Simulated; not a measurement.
# Calculated records

```
! title: HfGe (model cell, started as wurtzite): the cell at rest
! method: DFT PBEsol, scalar-relativistic, plane waves, norm-conserving pseudopotentials
! program: unnamed code
! settings of one run: cutoff 1061.24 eV, 12×12×8 k-mesh, Methfessel-Paxton occupations, smearing width 0.2 eV
! cost: 4 runs, 5.4 min in all on 4 threads of Arm Neoverse V1, shared host (the runs of this entry)
! notes: The structure was built from a prototype and need not be the compound’s stable phase. The relaxed cell left the space group of the starting entry, even within 0.1 Å, so it may not be the phase that the entry, or a measurement on it, describes. Spin-orbit coupling is left out, which can matter for the heavy elements here. The starting cell was built on a prototype and not taken from a measurement, so the phase need not exist.
! space group after relaxation (within 0.01 Å): P6_3/mmc
! lattice constant a: 4.583 Å
! lattice constant b: 4.583 Å
! lattice constant c: 5.277 Å
! volume per atom: 24.0 Å³
CELL_PARAMETERS angstrom
4.58263 0.00000 0.00000
-2.29131 3.96867 0.00000
0.00000 0.00000 5.27745
ATOMIC_POSITIONS crystal
Hf 0.33333 0.66667 0.93750
Hf 0.66667 0.33333 0.43750
Ge 0.33333 0.66667 0.43750
Ge 0.66667 0.33333 0.93750
```

[Logs are printed without paths, hosts, clocks, repeated set-up lines and the standing remarks that a program may print on its own settings, such as how far it seeks lower states.]

[Hosts, paths, dates, database ids (printed as entryN), source tags and the programs' standing remarks are cut or masked in the printed files.]
